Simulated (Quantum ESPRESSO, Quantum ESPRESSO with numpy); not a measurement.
# KZnCl3 (invented, perovskite type): |S| of electrons against n = N_ionised, fitted and tested on a withheld row

System: KZnCl3 (invented, perovskite type), 1 K, 1 Zn and 3 Cl in the cell, space group Pm-3m. Cell as run: a = 4.863, b = 4.863, c = 4.863 Å, angles 90.0, 90.0, 90.0°, 5 atoms. From the study “KZnCl3 (invented, perovskite type): polar coupling, polarons and model mobilities”.

Method: DFT PBEsol, scalar-relativistic, plane waves, GBRV ultrasoft pseudopotentials (Quantum ESPRESSO 7.5). Settings shared by all rows: cutoff 45 Ry, fixed occupations. The continuum model cannot tell whether a carrier traps itself on a few atoms, as holes do in many halides and oxides. Two models stand side by side: the polaron model dresses the carrier and counts polar modes alone, while the relaxation-time model keeps the bare mass and adds acoustic and impurity scattering, so their mobilities need not agree. Hellwarth's formula also reads low where kT is well under the phonon energy, by about 3kT/2ħω. These are closed-form models on parabolic, isotropic bands, good for trends.

Parabolic valleys; elastic rates added, polar scattering with in-scattering (Rode's ladder).

Results; the value marked ? is withheld:

```tsv
n = N_ionised (cm⁻³)	|S| of electrons (μV/K)
1.000e15	880
1.000e16	682
1.000e17	?
1.000e18	295
1.000e19	133
1.000e20	34
```

Q: Choose a law, fit it, and give the withheld |S| of electrons (n = N_ionised = 1.000e17 cm⁻³).

**Law.** For a non-degenerate semiconductor the Seebeck coefficient moves by (k/e) ln 10 = 198 μV/K for each decade of carriers, a straight line in log10 n. Only rows with |S| over 200 μV/K (a picked bound, near the onset of degeneracy) and past any maximum of |S| are used. In symbols, S = c0 + c1 log10 n, with |S| of electrons in μV/K.

**Fit.** Least squares on 3 rows: the means are 16.3333 for log10 n and 619 for the value; the sums about the means are Sxx = 4.66667 and Sxy = -909. So c1 = Sxy/Sxx = -194.79 and c0 = 619 − c1 × 16.3333 = 3800.5.

```tsv
n = N_ionised (cm⁻³)	log10 n	computed	fit	computed − fit
1.000e15	15	880	878.7	1.3
1.000e16	16	682	683.9	-1.9
1.000e18	18	295	294.3	0.7
```

The slope is -195 μV/K a decade, 98 % of the non-degenerate 198.

**Prediction.** At n = N_ionised = 1.000e17 cm⁻³, log10 n = 17, so the law predicts 489.1 μV/K. The computed value is 485 μV/K, 4.1 below the prediction (0.8 % of it). The row lies between fitted rows, so this is an interpolation.

Measured cost of this study's runs, whether or not they are used above (PBEsol, KZnCl3, 5 atoms, cutoff 45 Ry), on shared hosts:

| program | run | k-mesh | dense mesh | hardware | runs | wall time |
| --- | --- | --- | --- | --- | --- | --- |
| Quantum ESPRESSO's pw.x | SCF | 4×4×4 | – | 4 MPI ranks of Intel Xeon Platinum 8488C (Sapphire Rapids) | 7 | 12 to 18 s each |
| Quantum ESPRESSO's pw.x | cell relaxation | 6×6×6 | – | 4 MPI ranks of Intel Xeon Platinum 8488C (Sapphire Rapids) | 1 | 2.2 min |
| Quantum ESPRESSO's pw.x | SCF | 6×6×6 | – | 4 MPI ranks of Intel Xeon Platinum 8488C (Sapphire Rapids) | 1 | 19 s |
| Quantum ESPRESSO's pw.x | states at fixed density | 10×10×10 | 10×10×10 | 4 MPI ranks of Intel Xeon Platinum 8488C (Sapphire Rapids) | 1 | 29 s |
| Quantum ESPRESSO's pw.x | bands at fixed density | – | – | 4 MPI ranks of Intel Xeon Platinum 8488C (Sapphire Rapids) | 8 | 3.1 to 54 s each |
| Quantum ESPRESSO's ph.x | phonons by linear response | 6×6×6 | – | 4 MPI ranks of Intel Xeon Platinum 8488C (Sapphire Rapids) | 1 | 11 min |
| Quantum ESPRESSO's dynmat.x | zone-centre modes, IR and Raman | 6×6×6 | – | 1 thread of Intel Xeon Platinum 8488C (Sapphire Rapids) | 2 | 0.57 to 0.59 s each |

Each time is that of one step. Some steps read the files of earlier runs, which need not all be listed here.

[Launcher and loader lines and one remark on files are left out of these logs.]

[Logs are printed without paths, hosts, clocks, repeated set-up lines and the standing remarks that a program may print on its own settings, such as how far it seeks lower states.]

[Hosts, paths, dates, database ids (printed as entryN), source tags and the programs' standing remarks are cut or masked in the printed files.]
